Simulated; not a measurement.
# KBr (model cell, started as wurtzite): phonon inputs changed

Wanted: the effect of changed and faulty phonon settings on KBr (model cell, started as wurtzite).

Main program and level: unnamed code; DFT LDA, scalar-relativistic, plane waves, PAW.

The structure was built from a prototype and need not be the compound's stable phase.

### 1. Set-up

The structure is hexagonal, space group P6_3/mmc (No. 194). The conventional cell has a = 5.423 Å, b = 5.423 Å, c = 6.323 Å, α = 90.00°, β = 90.00°, γ = 120.00°. Nearest to K lie 5 Br at 3.13 to 3.16 Å. Br has 5 K at 3.13 to 3.16 Å nearest. Farther neighbours and most contacts between anions are not listed.

### 2. Modes at Γ

The cell comes from relaxations at this level that are not shown. The zone centre comes first: it holds the modes that light can see, as far as symmetry allows. The response to a homogeneous field gives the Born charges and the dielectric tensor, and its change with displacement the Raman tensors.

input.yaml

```yaml
crystal:
  lattice:
    - [5.4233284678, -3.0537e-06, 0.0]
    - [-2.7116615893, 4.696741753, 0.0]
    - [0.0, 0.0, 6.3228290856]
  atoms:
    - { symbol: K, position: [0.3333333333, 0.6666666667, -0.0625] }
    - { symbol: K, position: [0.6666666667, 0.3333333333, 0.4375] }
    - { symbol: Br, position: [0.3333333333, 0.6666666667, 0.4375] }
    - { symbol: Br, position: [0.6666666667, 0.3333333333, 0.9375] }
kpoints:
  mp_grid: { grid: [6, 6, 4] }
hamiltonian:
  xc: lda
scf:
  occupations: { method: fixed }
output:
  eigenvalues: true
phonons:
  method: dfpt
  dielectric: true
  rigid_motions: translations
  raman: true
```

On the command line:

```
dft run input.yaml --threads 4 --pin off --max-ram 7168MiB --backend cpu --events-out ev --progress --plain --runs-dir out
```

Numbers of over 12 decimals in the logs are rounded to 6 here.

The program printed:

```text
Engine: dft, x86_64-unknown-linux-gnu
Pseudopotentials: kind: paw
Pseudopotential: K, paw, valence charge 9, recommended cutoff 420 eV (normal), K.paw
Pseudopotential: Br, paw, valence charge 7, recommended cutoff 420 eV (normal), Br.paw
Functional definition: SPW92
  exchange = slater_x
  correlation = pw_c
Crystal: 4 atoms, lattice volume = 161.055 Å³
Basis set: ecut = 420 eV, 3099 PW (Γ), exchange–correlation on 80×80×96 points (8 copies of the dense FFT grid, shifted against one another)
Bands: 20, of which v1, the nominal top of the filled ones, is band 16 counted from 1 (15 counted from 0)
Symmetry: 24 space group operations
k-points: 47 of 144 (irreducible under 2 space group operations, time reversal used)
Non-local potential: K, projectors of the file, l = 0: 3, l = 1: 2, l = 2: 2
Non-local potential: Br, projectors of the file, l = 0: 2, l = 1: 2, l = 2: 2
PAW form: soft (Blöchl's): semilocal exchange-correlation on the pseudo side does not see the compensation charge
PAW frozen core: K, regenerated for the run's functional, and the local potential with it (the file was generated under x = pbe(κ = 0.804, μ = 0.219515), c = pbe(β = 0.066725))
PAW frozen core: Br, regenerated for the run's functional, and the local potential with it (the file was generated under x = pbe(κ = 0.804, μ = 0.219515), c = pbe(β = 0.066725))
PAW one-centre angular grid: K, 110 points (default); XC on 64 Gauss nodes
PAW one-centre angular grid: Br, 110 points (default); XC on 64 Gauss nodes
Initial density: superposition of atomic densities (neutral atoms: chi_scale 0, normalization atom), corrected by the library's trained network
Initial wavefunctions: pseudopotential atomic-orbital guess
Functional: x = slater, c = lda
SCF iter   1: F=—  HF=-8386.960944 eV  |F-HF|=—  |Δ(HF+E_count)|=         —  Δρ=4.27e-3  dr2=1.51e-2  ethr=1.77e-3  ⟨swp⟩=5.7  Hψ=4259  notcnv=0  defer=78
preconditioner: auto → Resta (q_TF=auto, 2.084 Å⁻¹)  ε∞=2.3  [insulator: Δε(μ)=3.963 eV  Ē_g=13.355 eV  n_scr=22 (ndim 8)  ℏωp=15.5 eV  f_vac=0.216  ε∞_Penn≈2.3]
SCF iter   2: F=—  HF=-8386.957860 eV  |F-HF|=—  |Δ(HF+E_count)|=   3.08e-3  Δρ=2.26e-3  dr2=4.50e-3  ethr=4.73e-5  ⟨swp⟩=2.1  Hψ=1641  notcnv=0  defer=92
SCF iter   3: F=—  HF=-8386.956821 eV  |F-HF|=—  |Δ(HF+E_count)|=   1.04e-3  Δρ=1.66e-4  dr2=3.77e-5  ethr=1.41e-5  ⟨swp⟩=2.8  Hψ=1460  notcnv=0  defer=94
SCF iter   4: F=—  HF=-8386.956838 eV  |F-HF|=—  |Δ(HF+E_count)|=   1.70e-5  Δρ=5.68e-5  dr2=4.41e-6  ethr=1.18e-7  ⟨swp⟩=2.3  Hψ=1605  notcnv=0  defer=77
SCF iter   5: F=—  HF=-8386.956839 eV  |F-HF|=—  |Δ(HF+E_count)|=   1.68e-6  Δρ=1.05e-5  dr2=2.71e-7  ethr=1.38e-8  ⟨swp⟩=2.0  Hψ=1226  notcnv=0  defer=75
SCF iter   6: F=—  HF=-8386.956905 eV  |F-HF|=—  |Δ(HF+E_count)|=   6.60e-5  Δρ=2.24e-6  dr2=1.62e-8  ethr=8.47e-10  ⟨swp⟩=2.2  Hψ=1351  notcnv=0  defer=54
SCF iter   7: F=—  HF=-8386.956906 eV  |F-HF|=—  |Δ(HF+E_count)|=   3.00e-8  Δρ=6.69e-7  dr2=6.92e-10  ethr=5.06e-11  ⟨swp⟩=2.3  Hψ=1408  notcnv=0  defer=54
SCF iter   8: F=-8386.956906 eV  HF=-8386.956906 eV  |F-HF|=5.46e-12  |Δ(HF+E_count)|=  5.62e-10  Δρ=8.98e-8  dr2=1.78e-11  ethr=1.00e-12  ⟨swp⟩=11.4  Hψ=7049  notcnv=0
SCF 1 converged in 8 iterations: F = -8386.956906 eV  dr2 = 1.78e-11
  greatest PAW one-centre occupation: 0.985 electrons in one spin orbital (limit 2), on the K atom at site 1 (counted from 0), in its partial waves of l = 0
DFPT response loops at Γ: preconditioner auto → none (the input reference at scf.mixing.eps_inf says where Resta's filter doesn't serve); β = 0.50; Broyden in place of MSR1
── the response to a field inside a basis, on 6×6×4 k-points: an SCF that follows is theirs, and a resumed run solves both again ──
Bands: 17, of which v1, the nominal top of the filled ones, is band 16 counted from 1 (15 counted from 0)
k-points: 24 of 144 (irreducible under 8 space group operations)
Initial density: handed on by an earlier stage of this run
Initial wavefunctions: pseudopotential atomic-orbital guess (no wavefunctions were taken with the density)
Eigensolver: Dense (24 Hₖ)
SCF iter   1: F=—  HF=-8386.954605 eV  |F-HF|=—  |Δ(HF+E_count)|=         —  Δρ=3.64e-5  dr2=4.74e-7  ethr=1.00e-1
preconditioner: auto → Resta (q_TF=auto, 2.084 Å⁻¹)  ε∞=2.6  [insulator: Δε(μ)=4.338 eV  Ē_g=12.295 eV  n_scr=22 (ndim 8)  ℏωp=15.5 eV  f_vac=0.210  ε∞_Penn≈2.6]
SCF iter   2: F=—  HF=-8386.954606 eV  |F-HF|=—  |Δ(HF+E_count)|=   5.13e-7  Δρ=1.87e-5  dr2=1.30e-7  ethr=1.48e-9
SCF iter   3: F=—  HF=-8386.954606 eV  |F-HF|=—  |Δ(HF+E_count)|=   2.05e-7  Δρ=8.67e-7  dr2=8.47e-10  ethr=4.05e-10
SCF iter   4: F=-8386.954606 eV  HF=-8386.954606 eV  |F-HF|=4.73e-11  |Δ(HF+E_count)|=  5.11e-10  Δρ=2.10e-7  dr2=4.79e-11  ethr=2.65e-12
SCF 1 converged in 4 iterations: F = -8386.954606 eV  dr2 = 4.79e-11
  greatest PAW one-centre occupation: 0.985 electrons in one spin orbital (limit 2), on the K atom at site 0 (counted from 0), in its partial waves of l = 0
DFPT response loops at Γ: mixed as the last ones told, above
DFPT response loops at Γ: mixed as the last ones told, above
SCF converged after 8 iterations
Free energy (F): -8386.956906 eV
Harris-Foulkes:  -8386.956906 eV  (|F-HF|=5.46e-12)
Internal energy: -8386.956906 eV  (E = F + TS)
E sigma→0 (E₀):  -8386.956906 eV
Fermi energy:    0.072529 eV
--- Per-component energies (eV) ---
  E_band       = -297.331203
  E_kinetic    = 777.954132
  E_local      = -1943.351303  (includes V_loc(G=0)·N_el)
  E_nonlocal   = 174.545447
  E_hartree    = 658.860944
  E_xc         = -790.159830
  E_vxc        = -538.976913  (∫ρ·V_xc dr)
  E_paw        = -5806.673402  (= ΣΔE_a)
  E_vpaw       = -85.224554  (= ΣTr[D̂ρ^β])
  E_aug_tail   = -0.000006  (compensation charges beyond the density's cutoff)
  E_ewald      = -1459.060910
  E_core_change = 0.928022  (= ΣΔE_core)
  E_smearing   = -0.000000  (= −TS)
  E_closure    = -0.000000  (closes the sum)
  Σ components = -8386.956906   (vs F -8386.956906, Δ=0.00e0)
--- Band table (eV; the first three rows and the last of 47) ---
  k-point 0: bands = [... 12 lower, -0.5323, -0.3184, -0.3184, 0.0725, 4.0665, 7.1589, 7.2365, 7.2365]
  k-point 1: bands = [... 12 lower, -0.5137, -0.3641, -0.3641, -0.2955, 4.5118, 6.5076, 7.5993, 7.5993]
  k-point 2: bands = [... 12 lower, -0.4523, -0.4523, -0.4523, -0.4523, 5.4282, 5.4282, 8.4127, 8.4127]
  k-point 46: bands = [... 12 lower, -0.5615, -0.3758, -0.2295, -0.2156, 5.8551, 6.2366, 6.9939, 7.6650]
--- Phonons (Γ-DFPT): 4 representative perturbations + reference, on 47 of 144 k-points (Σ response iterations 12) ---
  k mesh reduced under 2 symmetry operations, with k and −k counted as one. Each operation leaves every solved perturbation unchanged. A smaller set is not considered because the run solves the response to a homogeneous field
  ASR residual: 6.111e-5 → 0.000e0 eV/Å²; symmetrization residual: 3.714e-5 eV/Å²
  ASR residual per site (eV/Å²): 3.31e-5 3.31e-5 6.11e-5 6.11e-5
  Γ frequencies (cm⁻¹): 0.00 0.00 0.00 40.82 40.82 65.15 132.52 132.52 134.23 134.23 136.05 146.66
  ε∞ (high-frequency dielectric tensor):
        2.284252     0.000000     0.000000
        0.000000     2.284252     0.000000
        0.000000     0.000000     2.440441
  ε⁰ (static dielectric tensor: ions relaxed, cell fixed):
        3.570558     0.000000     0.000000
        0.000000     3.570558     0.000000
        0.000000     0.000000     4.062370
  ε⁰ − ε∞ (ionic part):
        1.286306     0.000000     0.000000
        0.000000     1.286306     0.000000
        0.000000     0.000000     1.621930
  softest optical mode at Γ: 40.82 cm⁻¹; the repairs (sum rule, projections) moved no ω² at Γ by more than (1.82 cm⁻¹)²
  Born effective charges Z* (e; rows j = field, columns β = displacement):
    site 0:
         0.98511    0.00000    0.00000
        -0.00000    0.98511    0.00000
         0.00000    0.00000    1.13569
    site 1:
         0.98511    0.00000    0.00000
        -0.00000    0.98511    0.00000
         0.00000    0.00000    1.13569
    site 2:
        -0.98511   -0.00000    0.00000
         0.00000   -0.98511    0.00000
         0.00000    0.00000   -1.13569
    site 3:
        -0.98511   -0.00000    0.00000
         0.00000   -0.98511    0.00000
         0.00000    0.00000   -1.13569
  Z* charge neutrality: 6.396e-4 e pre-enforcement
  solved inside a basis spanned on kpoints, on 6×6×4 k-points: ε∞ is read to err by 6.0e-3, Z* by 1.0e-2 e (field_mesh: kpoints solves on kpoints); Z* is corrected for what the basis lacks
  Raman tensors (in the event stream and the table raman_tensors.tsv): an entry may err by 1.1e-3 Å², one of the second-order susceptibility by 8.8e-21 pm/V (basis, points and sum rule); their sum over the sites missed zero by 4.441e-16 Å² ahead of its enforcement
  optical modes at Γ without the LO–TO term, one row a degenerate level:
      ω (cm⁻¹)  modes    IR ((D/Å)²/amu)  static Raman (Å⁴/amu)  depolarisation
         40.82      2             0.0000                 0.3126           0.750
         65.15      1             0.0000                 0.0000               —
        132.52      2             3.4113                 0.0000               —
        134.23      2             0.0000                 3.8125           0.750
        136.05      1             2.2669                 0.0000               —
        146.66      1             0.0000                 0.0000               —
  optical modes at Γ + LO–TO along q̂ = [1.0000, 0.0000, 0.0000]:
      ω (cm⁻¹)  modes    IR ((D/Å)²/amu)  static Raman (Å⁴/amu)  depolarisation
         40.82      2             0.0000                 0.3126           0.750
         65.15      1             0.0000                 0.0000               —
        132.52      1             1.7056                 0.0000               —
        134.23      2             0.0000                 3.8125           0.750
        136.05      1             2.2669                 0.0000               —
        146.66      1             0.0000                 0.0000               —
        165.68      1             1.7056                 0.0000               —
  optical modes at Γ + LO–TO along q̂ = [0.0000, 1.0000, 0.0000]:
      ω (cm⁻¹)  modes    IR ((D/Å)²/amu)  static Raman (Å⁴/amu)  depolarisation
         40.82      2             0.0000                 0.3126           0.750
         65.15      1             0.0000                 0.0000               —
        132.52      1             1.7056                 0.0000               —
        134.23      2             0.0000                 3.8125           0.750
        136.05      1             2.2669                 0.0000               —
        146.66      1             0.0000                 0.0000               —
        165.68      1             1.7056                 0.0000               —
  optical modes at Γ + LO–TO along q̂ = [0.0000, 0.0000, 1.0000]:
      ω (cm⁻¹)  modes    IR ((D/Å)²/amu)  static Raman (Å⁴/amu)  depolarisation
         40.82      2             0.0000                 0.3126           0.750
         65.15      1             0.0000                 0.0000               —
        132.52      2             3.4113                 0.0000               —
        134.23      2             0.0000                 3.8125           0.750
        146.66      1             0.0000                 0.0000               —
        175.53      1             2.2669                 0.0000               —
```

Elapsed: 67 s, on 4 threads of Intel Xeon Platinum 8488C (Sapphire Rapids), shared host; peak memory 1.5 GiB; 4.3 min of CPU time.

This step gave:

| Quantity | Value |
| --- | --- |
| gap on the k-mesh | 3.994 eV |
| volume per atom | 40.26 Å³ |
| sum-rule residual before enforcement | 6.11e-5 eV/Å² |
| miss of the charge sum rule | 6.40e-4 e |
| estimated error of the dielectric tensor | 0.006023 |
| estimated error of the Born charges | 0.01018 e |
| point group | 6/mmm |
| highest optical mode at the zone centre (no LO-TO term) | 146.7 cm⁻¹ |
| lowest optical zone-centre mode | 40.82 cm⁻¹ |
| mean high-frequency dielectric constant | 2.336 |
| largest Born charge (third of the trace) | 1.035 e |
| mean static dielectric constant | 3.735 |
| top of the zone-centre spectrum with the field | 175.5 cm⁻¹ |

Without the LO-TO term. Patterns of degenerate modes are one choice out of their space. The modes at Γ (shares of kinetic energy by element, %):

| mode | frequency (cm⁻¹) | symmetry | K % | Br % |
| --- | --- | --- | --- | --- |
| 1 | 0.0 | acoustic | 33 | 67 |
| 2 | 0.0 | acoustic | 33 | 67 |
| 3 | 0.0 | acoustic | 33 | 67 |
| 4 | 40.8 | E2g | 29 | 71 |
| 5 | 40.8 | E2g | 29 | 71 |
| 6 | 65.2 | B1g | 24 | 76 |
| 7 | 132.5 | E1u | 67 | 33 |
| 8 | 132.5 | E1u | 67 | 33 |
| 9 | 134.2 | E2g | 71 | 29 |
| 10 | 134.2 | E2g | 71 | 29 |
| 11 | 136.1 | A2u | 67 | 33 |
| 12 | 146.7 | B1g | 76 | 24 |

Displacements in mode 4 (40.8 cm⁻¹), the largest set to 1:
```
K1   0.00  0.91  0.00
K2   0.00 -0.91  0.00
Br3  0.00 -1.00  0.00
Br4  0.00  1.00  0.00
```

Displacements in mode 12 (146.7 cm⁻¹), the largest set to 1:
```
K1   0.00  0.00  1.00
K2   0.00  0.00 -1.00
Br3  0.00  0.00 -0.39
Br4  0.00  0.00  0.39
```

Before it was imposed, the acoustic sum rule was missed by 6.1e-5 eV/Å² and the charge sum rule by 6.4e-4 e. Small misses are needed for a sound result but don't prove that mesh and cutoff are converged. The lowest optical mode is real, 40.8 cm⁻¹.

### 3. Phonons on a q mesh

The mesh has a single point along some directions, so zone-edge points there are not solved. Linear response on a 2×2×1 q mesh gives force constants as far as a supercell of that size would, and the tensors from the zone-centre run are typed in so that the long-range dipole term is interpolated apart.

input.yaml, the sections that differ from step 2:

```yaml
phonons:
  method: dfpt
  qmesh: [2, 2, 1]
  temperatures: { t_max: 1000, t_step: 50 }
  qpath:
    path:
      - [[0.0, 0.0, 0.0], [0.5, 0.0, 0.0], [0.33333333, 0.33333333, 0.0], [0.0, 0.0, 0.0], [0.0, 0.0, 0.5], [0.5, 0.0, 0.5], [0.33333333, 0.33333333, 0.5], [0.0, 0.0, 0.5]]
      - [[0.5, 0.0, 0.5], [0.5, 0.0, 0.0]]
      - [[0.33333333, 0.33333333, 0.5], [0.33333333, 0.33333333, 0.0]]
    npoints: 10
  non_analytic_term:
    high_frequency_dielectric_tensor: [[2.2843, 0.0, 0.0], [0.0, 2.2843, 0.0], [0.0, 0.0, 2.4404]]
    born_effective_charges:
      - { species: K, tensor: [[0.9851, 0.0, 0.0], [0.0, 0.9851, 0.0], [0.0, 0.0, 1.1357]] }
      - { species: K, tensor: [[0.9851, 0.0, 0.0], [0.0, 0.9851, 0.0], [0.0, 0.0, 1.1357]] }
      - { species: Br, tensor: [[-0.9851, 0.0, 0.0], [0.0, -0.9851, 0.0], [0.0, 0.0, -1.1357]] }
      - { species: Br, tensor: [[-0.9851, 0.0, 0.0], [0.0, -0.9851, 0.0], [0.0, 0.0, -1.1357]] }
    source: "zone-centre run at this cell"
# crystal, kpoints, hamiltonian, scf, output: as in step 2
```

The program printed:

```text
Warning: phonons: the dynamical matrix that this run interpolates holds no multipole term above the dipole-dipole one, and a site of this crystal is no centre of inversion, so its interpolated transverse optical and acoustic branches and sound speeds can stay off near Gamma, and the density of states and the thermodynamics with them. What a run solves at a wave vector of phonons.qpoints, Gamma apart, where the deck admits one, is free of this, and under fd what a larger phonons.supercell samples
[...]
Crystal: 4 atoms, lattice volume = 161.055 Å³
Basis set: ecut = 420 eV, 3099 PW (Γ), exchange–correlation on 80×80×96 points (8 copies of the dense FFT grid, shifted against one another)
Bands: 20, of which v1, the nominal top of the filled ones, is band 16 counted from 1 (15 counted from 0)
Symmetry: 24 space group operations
k-points: 21 of 144
[...]
SCF iter   1: F=—  HF=-8386.960782 eV  |F-HF|=—  |Δ(HF+E_count)|=         —  Δρ=4.27e-3  dr2=1.51e-2  ethr=1.77e-3  ⟨swp⟩=5.6  Hψ=1943  notcnv=0  defer=35
[...]
SCF iter   9: F=-8386.956906 eV  HF=-8386.956906 eV  |F-HF|=1.82e-12  |Δ(HF+E_count)|=  1.27e-11  Δρ=9.76e-9  dr2=2.14e-13  ethr=1.00e-12  ⟨swp⟩=10.6  Hψ=2829  notcnv=0
SCF 1 converged in 9 iterations: F = -8386.956906 eV  dr2 = 2.14e-13
[...]
NSCF: frozen V_eff on 21 k-points
[...]
DFPT response loops at q = (0, 0, 0) (fractional): preconditioner auto → none (the input reference at scf.mixing.eps_inf says where Resta's filter doesn't serve); β = 0.50; Broyden in place of MSR1
[...]
SCF converged after 9 iterations
Free energy (F): -8386.956906 eV
[...]
Internal energy: -8386.956906 eV  (E = F + TS)
E sigma→0 (E₀):  -8386.956906 eV
Fermi energy:    0.072526 eV
[...]
--- Band table (eV; the first three rows and the last of 21) ---
  k-point 0: bands = [... 12 lower, -0.5323, -0.3184, -0.3184, 0.0725, 4.0665, 7.1589, 7.2365, 7.2365]
  k-point 1: bands = [... 12 lower, -0.5137, -0.3641, -0.3641, -0.2955, 4.5118, 6.5076, 7.5993, 7.5993]
  k-point 2: bands = [... 12 lower, -0.4523, -0.4523, -0.4523, -0.4523, 5.4282, 5.4282, 8.4127, 8.4127]
  k-point 20: bands = [... 12 lower, -0.4534, -0.4534, -0.2537, -0.2537, 6.1410, 6.1410, 7.7331, 7.7331]
--- Phonons (Γ-DFPT): 4 representative perturbations + reference (Σ response iterations 12) ---
  ASR residual: 1.277e-5 → 0.000e0 eV/Å²; symmetrization residual: 2.583e-6 eV/Å²
  ASR residual per site (eV/Å²): 1.21e-6 1.21e-6 1.28e-5 1.28e-5
[...]
--- Phonons (arbitrary-q DFPT): 2 irreducible q on the 2×2×1 mesh ---
  q = [0.0000, 0.0000, 0.0000] (star 1, of the zone-centre solve; hermiticity 2.41e-6, symmetrization 2.88e-7): 0.00 0.00 0.00 40.82 40.82 65.15 132.52 132.52 134.23 134.23 136.05 146.66
  q = [0.0000, -0.5000, 0.0000] (star 3, 6 solved perturbations in 318 linear systems a pass and spin channel, the states on 60 of 144 k-point pairs; hermiticity 2.79e-6, symmetrization 4.56e-7): 9.05 37.08 49.91 51.36 75.36 90.32 129.68 131.94 131.97 134.88 139.54 143.00
  sum rule: each row above includes the acoustic sum rule's correction from the zone centre's row sums; it moved no ω² by more than (0.21 cm⁻¹)²
  mesh force constants: q→R imaginary residual 1.48e-17; ASR residual 1.277e-5 → 0.000e0 eV/Å²; symmetrization residual 3.553e-15 eV/Å²
  interpolated dispersion: 94 rows × 12 modes
  density of states and harmonic sums: on the 14×14×10 q-mesh, interpolated from the force constants of a 2×2×1 supercell (with the dipole–dipole term of supplied tensors)
  largest difference from the sums on the solved wave vectors: F 1.06e-1 eV, S 1.70e-4 and C_V 6.45e-5 eV/K
  zero-point energy: 0.070784 eV/cell   skipped modes (ω ≤ 0): 3   left out of the sums: 1.28e-4 of the cell's modes: C_V's classical limit lies that fraction below 3 k_B per atom; for a crystal, a wire or a layer, F and S can be off by more, and a phonons.interpolated_qmesh denser along its periods is the remedy for the sampling
```

The job ended after 28 s (4 threads; peak memory 0.9 GiB; 1.7 min of CPU time).

This step gave:

```yaml
sum_rule_residual_before_enforcement: 1.28e-5 eV/Å²
lowest_mode_on_the_q_mesh_acoustic_modes_at_gamma_apart: 9.05 cm⁻¹
highest_frequency_at_a_solved_wavevector_no_lo_to_term_at_gamma: 146.7 cm⁻¹
```

Frequencies (cm⁻¹) solved at each irreducible wavevector; negative means imaginary. Frequencies by wavevector, by row:

| q in reciprocal lattice units | star | mode 1 | mode 2 | mode 3 | mode 4 | mode 10 | mode 11 | mode 12 |
| --- | --- | --- | --- | --- | --- | --- | --- | --- |
| 0 0 0 | 1 | 0 | 0 | 0 | 40.8 | 134.2 | 136.1 | 146.7 |
| 0 -0.5 0 | 3 | 9.1 | 37.1 | 49.9 | 51.4 | 134.9 | 139.5 | 143 |

Symmetry leaves 2 wavevectors to solve. The lowest mode among them, the acoustic zeros apart, lies at q = (0, -0.5, 0) and is real, 9.1 cm⁻¹.

(Continued in part 2 of 2.)

[Logs are printed without paths, hosts, clocks, repeated set-up lines and the standing remarks that a program may print on its own settings, such as how far it seeks lower states.]

[Hosts, paths, dates, database ids (printed as entryN), source tags and the programs' standing remarks are cut or masked in the printed files.]
